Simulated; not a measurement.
# Simulated STM of Ta(310), part 2 of 3

Wanted: filled- and empty-state images of Ta(310).

Plane-wave DFT, PBE, built-in PAW (the session's first sound run).

So far, work function, upper face (eV): step 2 (relaxing the slab) 3.84.

**3. Images and spectra**

This step: plane-wave DFT, PBE, built-in PAW; Tersoff-Hamann images.

In the Tersoff-Hamann model the current follows the density of the states between the Fermi level and the bias, at the tip's place. That density is a faint tail, so the mesh is dense, empty bands are added and converged tightly, and narrow windows give the spectrum.

Contents of input.yaml:

```yaml
crystal:
  lattice:
    - [3.31, 0.0, 0.0]
    - [-1.655, 5.23356953, 0.0]
    - [0.0, 0.0, 25.3737112441]
  atoms:
    - { symbol: Ta, position: [0.9, 0.8, 0.3349923832] }
    - { symbol: Ta, position: [0.2, 0.4, 0.3762442874] }
    - { symbol: Ta, position: [0.5, 0.0, 0.4174961916] }
    - { symbol: Ta, position: [0.801038263, 0.6020886691, 0.4563917457] }
    - { symbol: Ta, position: [0.1004170333, 0.2008640124, 0.4991570292] }
    - { symbol: Ta, position: [0.3989970452, 0.7979734065, 0.5430701191] }
    - { symbol: Ta, position: [0.6979521704, 0.3960000436, 0.5825427255] }
    - { symbol: Ta, position: [-0.009618093, -0.0191354144, 0.624992647] }
    - { symbol: Ta, position: [0.2891683759, 0.5783669445, 0.6567944296] }
kpoints:
  mp_grid: { grid: [20, 12, 1] }
hamiltonian:
  xc: pbe
scf:
  occupations: { method: fermi_dirac, width: 0.05 }
  convergence: { dr2_threshold: 1.0e-09 }
  n_extra_bands: 20
efield:
  axis: 3
  dipole_correction: true
  ramp_position: 0.97
  ramp_width: 0.06
output:
  band_densities:
    - { e_range: [-0.3, 0] }
    - { e_range: [-1.0, 0] }
    - { e_range: [-2.0, 0] }
    - { e_range: [0, 0.3] }
    - { e_range: [0, 1.0] }
    - { e_range: [0, 2.0] }
    - { e_range: [-2.0, -1.8] }
    - { e_range: [-1.8, -1.6] }
    - { e_range: [-1.6, -1.4] }
    - { e_range: [-1.4, -1.2] }
    - { e_range: [-1.2, -1.0] }
    - { e_range: [-1.0, -0.8] }
    - { e_range: [-0.8, -0.6] }
    - { e_range: [-0.6, -0.4] }
    - { e_range: [-0.4, -0.2] }
    - { e_range: [-0.2, 0.0] }
    - { e_range: [0.0, 0.2] }
    - { e_range: [0.2, 0.4] }
    - { e_range: [0.4, 0.6] }
    - { e_range: [0.6, 0.8] }
    - { e_range: [0.8, 1.0] }
    - { e_range: [1.0, 1.2] }
    - { e_range: [1.2, 1.4] }
    - { e_range: [1.4, 1.6] }
    - { e_range: [1.6, 1.8] }
    - { e_range: [1.8, 2.0] }
  band_residual_tolerance: 0.0001
  dos: { projected: true, e_range: [-5, 4] }
  write_potential: true
  write_density: true
  volumetric_format: npy
```

Launch:

```bash
dft run input.yaml --threads 4 --pin off --max-ram 6144MiB --backend cpu --events-out ev --progress --plain --runs-dir out
```

Numbers of over 12 decimals in the logs are rounded to 6 here.

The log of the run:

```text
[...]
Crystal: 9 atoms, lattice volume = 439.552 Å³
Basis set: ecut = 420 eV, 8629 PW (Γ)
Bands: 79, of which v1, the nominal top of the filled ones, is band 59 counted from 1 (58 counted from 0)
Symmetry: 1 space group operations
[...]
k-points: 122 of 240 (time reversal used)
[...]
SCF iter   1: F=—  HF=-89384.688960 eV  |F-HF|=—  |Δ(HF+E_count)|=         —  Δρ=6.62e-3  dr2=3.76e0  ethr=1.77e-3  p=-0.014 e·Å  D=-5.82e-3 V/Å  ΔV_dip=0.15 eV  dr2_dipole=4.11e-2  V_vac-E_F(+/−)=4.30/4.15 eV  ⟨swp⟩=9.0  Hψ=44776  notcnv=0  defer=532
[...]
SCF iter  11: F=-89384.555211 eV  HF=-89384.555211 eV  |F-HF|=2.62e-10  |Δ(HF+E_count)|=  7.28e-11  Δρ=1.02e-7  dr2=1.41e-10  ethr=1.00e-12  p=-0.010 e·Å  D=-4.04e-3 V/Å  ΔV_dip=0.10 eV  dr2_dipole=3.19e-11  V_vac-E_F(+/−)=3.85/3.74 eV  ⟨swp⟩=19.6  Hψ=42330  notcnv=0
SCF 1 converged in 11 iterations: F = -89384.555211 eV  dr2 = 1.41e-10
[...]
SCF converged after 11 iterations
Free energy (F): -89384.555211 eV
[...]
Internal energy: -89384.460855 eV  (E = F + TS)
E sigma→0 (E₀):  -89384.508033 eV
Entropy (-TS):   -0.094356 eV (-10.484 meV/atom)
Fermi energy:    4.666150 eV
Dipole field:    D = -0.004034 V/Å  (p = -0.009798 e·Å, saw-weighted, corrected)
Work function:   Φ+ = 3.8460 eV   Φ− = 3.7436 eV
[...]
--- Band table (eV; the first three rows and the last of 122) ---
  k-point 0: bands = [... 55 lower, 4.6591, 4.8674, 4.9441, 5.1899, 5.2226, 5.3688, 5.4951, 5.6577, ... 16 higher]
  k-point 1: bands = [... 55 lower, 4.6993, 4.7367, 5.1223, 5.1911, 5.2900, 5.3715, 5.4854, 5.6198, ... 16 higher]
  k-point 2: bands = [... 55 lower, 4.6454, 4.8366, 5.1252, 5.1889, 5.2963, 5.3522, 5.4932, 5.5916, ... 16 higher]
  k-point 121: bands = [... 55 lower, 3.9583, 4.1998, 4.3362, 4.7620, 4.8005, 4.9531, 5.0875, 5.6961, ... 16 higher]
--- Band densities, each state counted as filled ---
  window                                       electrons  max residual (eV)  cut levels
  e_range: [-0.3, 0]                            3.416667             5.1e-6           0
  e_range: [-1, 0]                             12.933333             5.1e-6           0
  e_range: [-2, 0]                             25.233333             5.1e-6           0
  e_range: [0, 0.3]                             3.058333             4.0e-5           0
  e_range: [0, 1]                               8.766667             4.3e-5           0
  e_range: [0, 2]                              17.625000             4.3e-5           0
  e_range: [-2, -1.8]                           0.800000             3.4e-6           0
  e_range: [-1.8, -1.6]                         2.441667             3.4e-6           0
  e_range: [-1.6, -1.4]                         3.516667             3.4e-6           0
  e_range: [-1.4, -1.2]                         2.816667             3.4e-6           0
  e_range: [-1.2, -1]                           2.725000             3.3e-6           0
  e_range: [-1, -0.8]                           2.825000             3.4e-6           0
  e_range: [-0.8, -0.6]                         2.891667             3.4e-6           0
  e_range: [-0.6, -0.4]                         2.466667             3.4e-6           0
  e_range: [-0.4, -0.2]                         2.483333             3.4e-6           0
  e_range: [-0.2, 0]                            2.266667             5.1e-6           0
  e_range: [0, 0.2]                             2.116667             4.0e-5           0
  e_range: [0.2, 0.4]                           1.683333             4.1e-5           0
  e_range: [0.4, 0.6]                           2.250000             4.3e-5           0
  e_range: [0.6, 0.8]                           1.258333             3.4e-5           0
  e_range: [0.8, 1]                             1.458333             3.5e-5           0
  e_range: [1, 1.2]                             1.616667             3.5e-5           0
  e_range: [1.2, 1.4]                           2.041667             3.5e-5           0
  e_range: [1.4, 1.6]                           1.550000             3.4e-5           0
  e_range: [1.6, 1.8]                           1.950000             3.5e-5           0
  e_range: [1.8, 2]                             1.700000             3.5e-5           0
```

Elapsed: 2.9 min, on 4 threads of Arm Neoverse V2, shared host; peak memory 4.1 GiB.

In the SCF lines HF is the Harris–Foulkes energy and dr2 the Hartree energy of the density residual, in eV; the loop may stop once dr2 is under the threshold and the program's other checks hold. Hψ counts applications of the Hamiltonian.

This step gave:

* energy at zero smearing: -89384.5080 eV
* work function, upper face: 3.846 eV
* work function, lower face: 3.744 eV
* dipole along the normal: -0.009798 e·Å
* decay constant at -0.3 V: 0.9810 Å⁻¹
* decay constant at -1 V: 1.030 Å⁻¹
* decay constant at -2 V: 1.063 Å⁻¹
* decay constant at +0.3 V: 0.9666 Å⁻¹
* decay constant at +1 V: 0.9438 Å⁻¹
* decay constant at +2 V: 0.8596 Å⁻¹
* step between the vacuum levels: 0.1023 eV

Tip height over the top atom over a1 and a2. Constant current at the density 3.261e-04 e/Å^3, sample bias +2 V.

Values in Å, 12 rows by 16 columns, each cell a mean:
```
4.25 4.25 4.25 4.25 4.26 4.26 4.26 4.26 4.26 4.26 4.26 4.26 4.25 4.25 4.25 4.25
4.39 4.39 4.39 4.40 4.40 4.40 4.40 4.41 4.40 4.40 4.40 4.39 4.39 4.39 4.39 4.39
4.52 4.52 4.53 4.53 4.53 4.54 4.54 4.54 4.53 4.53 4.53 4.52 4.52 4.52 4.52 4.52
4.63 4.63 4.64 4.64 4.65 4.65 4.65 4.64 4.64 4.64 4.63 4.63 4.62 4.62 4.62 4.63
4.68 4.69 4.69 4.70 4.70 4.70 4.70 4.69 4.69 4.68 4.68 4.68 4.67 4.67 4.68 4.68
4.70 4.70 4.71 4.71 4.71 4.71 4.71 4.70 4.70 4.69 4.69 4.69 4.68 4.69 4.69 4.69
4.66 4.66 4.67 4.67 4.67 4.67 4.66 4.66 4.65 4.65 4.64 4.64 4.64 4.64 4.65 4.65
4.58 4.59 4.59 4.59 4.59 4.58 4.58 4.57 4.56 4.56 4.56 4.56 4.56 4.56 4.57 4.57
4.47 4.47 4.47 4.47 4.47 4.46 4.45 4.44 4.44 4.43 4.43 4.43 4.44 4.44 4.45 4.46
4.31 4.31 4.31 4.31 4.30 4.30 4.29 4.28 4.27 4.27 4.27 4.27 4.28 4.29 4.30 4.31
4.20 4.20 4.20 4.19 4.19 4.18 4.17 4.17 4.16 4.16 4.16 4.17 4.18 4.18 4.19 4.20
4.16 4.16 4.16 4.16 4.16 4.15 4.15 4.15 4.15 4.15 4.15 4.15 4.16 4.16 4.16 4.16
```
Columns: a1 from 0 to 0.958; rows upwards: a2 from 0 to 0.95.

Tip height over the top atom over a1 and a2. Constant current at the density 3.299e-04 e/Å^3, sample bias -0.3 V.

Ten even steps from '_' (2.74 Å) to '@' (3.17 Å):
```
------------::::::::::::::::::::::::------------
================------------====================
++++++++++++++++++++++++++++++++++++++++++++++++
########************************################
%%%%%%%%%%%%%%%%%%##%%%%%%%%%%%%%%%%%%%%%%%%%%%%
%%%%%%%%%%%%@@@@@@@@@@@@%%%%%%%%%%%%%%%%%%%%%%%%
@@@@@@@@@@@@@@@@@@@@@@@@@@@@@@@@@@@@@@@@@@@@@@@@
@@@@@@@@@@@@@@@@@@@@@@@@@@@@@@@@@@@@@@@@@@@@@@@@
@@@@@@@@@@@@@@@@@@@@@@@@@@@@@@@@@@@@@@@@@@@@@@@@
@@@@@@@@@@@@@@@@@@@@@@@@@@%%%%%%%%%%%%%%%%%%%%%%
%%%%%%%%%%%%%%%%%%%%%%%%%%####################%%
######################**************************
++**************++++++++++++============++++++++
====================------------------------====
--------------::::::::::::..........::::::::::::
::::::::::::............____________............
..............____________________________......
..........__________________________________....
..............________________________..........
::::::::::::..........................::::::::::
```
Columns: a1 from 0 to 0.958; rows upwards: a2 from 0 to 0.95.

Tip height over the top atom over a1 and a2. Constant current at the density 1.795e-05 e/Å^3, sample bias -0.3 V.

Ten even steps from '_' (4.39 Å) to '@' (4.58 Å):
```
::::::::::::::::::::::::::::::::::::::::::::::::
====------------------------------------========
++++++++++++++++++++++++++++++++++++++++++++++++
******************************************####**
%%%%%%########################%%%%%%%%%%%%%%%%%%
@@@@@@%%%%%%%%%%%%%%%%%%%%%%%%@@@@@@@@@@@@@@@@@@
@@@@@@@@@@@@@@@@@@@@@@@@@@@@@@@@@@@@@@@@@@@@@@@@
@@@@@@@@@@@@@@@@@@@@@@@@@@@@@@@@@@@@@@@@@@@@@@@@
@@@@@@@@@@@@@@@@@@@@@@@@@@@@@@@@@@@@@@@@@@@@@@@@
@@@@@@@@@@@@@@@@@@@@@@@@@@@@@@@@@@@@@@@@@@@@@@@@
%%%%%%%%%%%%%%%%%%%%%%%%%%%%%%%%%%%%%%%%%%%%%%%%
########################********************####
++++++++++++++++++++++++++++++++++++++++++++++++
======================--------------------======
::::::::::::::::::::::::::::::::::::::::::::::::
................................................
________________________________________________
________________________________________________
________________________________________________
........................__......................
```
Columns: a1 from 0 to 0.958; rows upwards: a2 from 0 to 0.95.

Tip height over the top atom over a1 and a2. Constant current at the density 3.169e-05 e/Å^3, sample bias -1 V.

Ten even steps from '_' (4.40 Å) to '@' (4.58 Å):
```
::::::::::::::::::::::::::::::::::::::::::::::--
==========------------------------==============
++++++++++++++++++======++++++++++++++++++++++++
######****************************##############
%%%%%%########################%%%%%%%%%%%%%%%%%%
@@@@%%%%%%%%%%%%%%%%%%%%%%%%%%@@@@@@@@@@@@@@@@@@
@@@@@@@@@@@@@@@@@@@@@@@@@@@@@@@@@@@@@@@@@@@@@@@@
@@@@@@@@@@@@@@@@@@@@@@@@@@@@@@@@@@@@@@@@@@@@@@@@
@@@@@@@@@@@@@@@@@@@@@@@@@@@@@@@@@@@@@@@@@@@@@@@@
%%%%%%%%%%%%%%%%%%%%%%%%%%%%%%%%%%@@@@@@%%%%%%%%
################################################
************************************************
==================++++++++++++++++++++++++++++++
------------------------------------------------
::::::::::::::::::::::::::::::::::::::::::::::::
......................________________..........
________________________________________________
________________________________________________
________________________________________________
................................................
```
Columns: a1 from 0 to 0.958; rows upwards: a2 from 0 to 0.95.

Density over a1 and a2. Constant height 4.5 Å over the top atom, sample bias -0.3 V.

Ten even steps from '0' (1.47 × 1e-5 e/Å³) to '9' (2.13 × 1e-5 e/Å³):
```
222211111111111111122222
333333322222222333333333
444444444444444444444444
666665555555556666666666
777777777777777777777777
888888888888888888888888
999999999999999999999999
999999999999999999999999
999999999999999999999999
999999999999988888888888
777888888777777777777777
666666666666666666666666
555555555444444444444444
333333333333333333333333
222222222222111111122222
111111111110000000011111
000000000000000000000000
000000000000000000000000
000000000000000000000000
111111000000000000011111
```
Columns: a1 from 0 to 0.958; rows upwards: a2 from 0 to 0.95.

Local density of states 4 A over the top atom against energy, zero at the Fermi level; values in e/(Å³ eV):

| energy (eV) | mean over the cell | over Ta (atom 9) |
| --- | --- | --- |
| -1.90 | 3.3e-6 | 2.9e-6 |
| -1.70 | 1.1e-5 | 7.2e-6 |
| -1.50 | 2.1e-5 | 2.0e-5 |
| -1.30 | 2.0e-5 | 2.1e-5 |
| -1.10 | 3.8e-5 | 3.6e-5 |
| -0.90 | 5.3e-5 | 5.5e-5 |
| -0.70 | 4.9e-5 | 5.6e-5 |
| -0.50 | 6.6e-5 | 8.2e-5 |
| -0.30 | 7.8e-5 | 9.4e-5 |
| -0.10 | 2.0e-4 | 2.5e-4 |
| 0.10 | 1.7e-4 | 1.9e-4 |
| 0.30 | 9.5e-5 | 1.0e-4 |
| 0.50 | 2.5e-4 | 2.7e-4 |
| 0.70 | 1.5e-4 | 2.0e-4 |
| 0.90 | 2.4e-4 | 3.8e-4 |
| 1.10 | 3.6e-4 | 5.7e-4 |
| 1.30 | 8.1e-4 | 0.00124 |
| 1.50 | 6.0e-4 | 9.9e-4 |
| 1.70 | 7.2e-4 | 0.00121 |
| 1.90 | 4.9e-4 | 8.4e-4 |

States from -0.3 to 0 eV. Planar mean of the window's density against height over the top atom:

| height over the top atom (Å) | planar mean of the window's density (e/Å³) |
| --- | --- |
| 1.50 | 0.00428 |
| 1.75 | 0.00294 |
| 2.00 | 0.00196 |
| 2.25 | 0.00128 |
| 2.50 | 8.2e-4 |
| 2.75 | 5.2e-4 |
| 3.00 | 3.3e-4 |
| 3.25 | 2.1e-4 |
| 3.50 | 1.3e-4 |
| 3.75 | 7.9e-5 |
| 4.00 | 4.9e-5 |
| 4.25 | 3.0e-5 |
| 4.50 | 1.8e-5 |
| 4.75 | 1.1e-5 |
| 5.00 | 6.5e-6 |
| 5.25 | 3.9e-6 |
| 5.50 | 2.3e-6 |
| 5.75 | 1.4e-6 |
| 6.00 | 8.2e-7 |
| 6.25 | 4.9e-7 |
| 6.50 | 2.9e-7 |
| 6.75 | 1.7e-7 |
| 7.00 | 1.0e-7 |

Projected DOS per atom over height of the atomic layer and energy from the Fermi level. Layers: Ta Ta Ta Ta Ta Ta Ta Ta Ta from below.

Values in states/eV, 22 rows by 9 columns, each cell a mean:
```
0.83 1.02 1.00 1.18 0.99 1.15 0.96 0.98 0.80
0.82 0.83 0.72 0.84 0.70 0.91 0.78 0.82 0.92
1.33 0.85 0.71 0.67 0.63 0.66 0.64 0.86 1.09
1.43 0.93 0.60 0.55 0.63 0.61 0.59 0.93 1.32
1.69 1.03 0.58 0.53 0.47 0.57 0.51 1.09 1.60
1.89 1.16 0.54 0.49 0.41 0.62 0.51 1.01 1.65
1.40 0.66 0.41 0.45 0.42 0.49 0.40 0.84 1.01
1.66 1.08 0.63 0.72 0.90 0.76 0.59 1.23 1.40
1.82 1.16 0.80 0.93 1.12 0.90 0.73 1.23 1.20
1.94 1.20 1.21 1.17 1.32 1.03 1.08 1.23 1.56
1.93 1.55 1.44 1.30 1.51 1.16 1.34 1.44 1.83
1.57 1.41 1.33 1.41 1.35 1.30 1.36 1.43 1.61
1.82 2.07 1.83 1.83 1.78 1.95 1.72 1.89 1.75
0.77 0.76 0.70 0.62 0.64 0.74 0.90 0.90 1.05
0.67 0.61 0.72 0.57 0.51 0.61 0.74 0.58 0.73
0.76 0.85 0.95 0.83 0.75 0.80 0.97 0.85 0.85
0.96 1.23 1.23 1.12 1.04 1.07 1.18 1.15 1.04
0.50 0.68 0.78 0.90 0.80 0.94 0.84 0.74 0.59
0.47 0.57 0.70 0.73 0.67 0.74 0.74 0.61 0.52
0.38 0.51 0.64 0.73 0.77 0.77 0.68 0.54 0.43
0.31 0.36 0.34 0.41 0.49 0.43 0.37 0.38 0.32
0.15 0.20 0.21 0.22 0.23 0.23 0.21 0.20 0.15
```
Columns: height of the atomic layer (Å) from 8.5 to 16.7 (not evenly spaced); rows upwards: energy from the Fermi level (eV) from -4.97 to 3.22.

Band density in the ca plane at fractional y = 0.000, with atoms of Ta within 0.2 Å of it.

Ten steps, logarithmic in the rise over the least value, from '0' (0.00 × 1e-2 Å⁻³) to '9' (4.82 × 1e-2 Å⁻³), each cell a mean:
```
12345678877766777777776667999998654321100000
12345566778776688878876667898887654321100000
12344555677898898888887667777776654321100000
12334445567899998878887666666666554321100000
12334444567899898778887666666666554321100000
12344455677899998888887666777776654321100000
12344556778887788878877667887887654321100000
12345667788776678777876667899998654321100000
12345678877766777777776667898998654321100000
```
Columns run along c (16.0 Å, from fractional 0.22 to 0.85 of the cell), rows up along a (3.3 Å). Atoms in or near the plane, at fractional coordinates: Ta at (0.42, 0.50), Ta at (0.62, 0.99).

Band density in the ca plane at fractional y = 0.000, with atoms of Ta within 0.2 Å of it.

Values in Å⁻³, 5 rows by 16 columns, each cell a mean:
```
0.00 0.01 0.06 0.08 0.05 0.06 0.07 0.08 0.05 0.10 0.13 0.07 0.01 0.00 0.00 0.00
0.00 0.01 0.02 0.05 0.12 0.11 0.07 0.07 0.05 0.06 0.05 0.04 0.01 0.00 0.00 0.00
0.00 0.01 0.02 0.04 0.12 0.11 0.06 0.07 0.05 0.04 0.04 0.03 0.01 0.00 0.00 0.00
0.00 0.01 0.03 0.06 0.10 0.09 0.07 0.08 0.05 0.07 0.07 0.05 0.01 0.00 0.00 0.00
0.00 0.01 0.06 0.08 0.05 0.05 0.06 0.07 0.04 0.10 0.13 0.07 0.01 0.00 0.00 0.00
```
Columns run along c (16.0 Å, from fractional 0.22 to 0.85 of the cell), rows up along a (3.3 Å). Atoms in or near the plane, at fractional coordinates: Ta at (0.42, 0.50), Ta at (0.62, 0.99).

Band density in the ca plane at fractional y = 0.000, with atoms of Ta within 0.2 Å of it.

Ten steps, logarithmic in the rise over the least value, from '0' (0.00 Å⁻³) to '9' (0.32 Å⁻³), each cell a mean:
```
01234578888777777778887778999998653211000000
01234567788887788878887778999987653211000000
01123456777899898877888778887777643211000000
01123455677899998777788777777666543211000000
01123455667899998777788777776666543211000000
01123456677899998777888777777776543211000000
01224567778888888878888778888887653211000000
01234567888877778778887778999998653211000000
01234578888777777778887778998998653211000000
```
Columns run along c (16.0 Å, from fractional 0.22 to 0.85 of the cell), rows up along a (3.3 Å). Atoms in or near the plane, at fractional coordinates: Ta at (0.42, 0.50), Ta at (0.62, 0.99).

By hand: a state at energy E under a flat barrier decays with κ = 0.512 √(barrier in eV) Å⁻¹. For the window at +0.3 V the mean barrier is 3.85 − (+0.15) = 3.70 eV, so κ = 0.98 Å⁻¹ for states at the zone centre; the fit gives 0.97 Å⁻¹. The two agree.

Over the biases and setpoints the corrugation runs from 0.15 to 1.1 Å.

(Part 2 of 3 ends here.)

[Logs are printed without paths, hosts, clocks, repeated set-up lines and the standing remarks that a program may print on its own settings, such as how far it seeks lower states.]

[Hosts, paths, dates, database ids (printed as entryN), source tags and the programs' standing remarks are cut or masked in the printed files.]
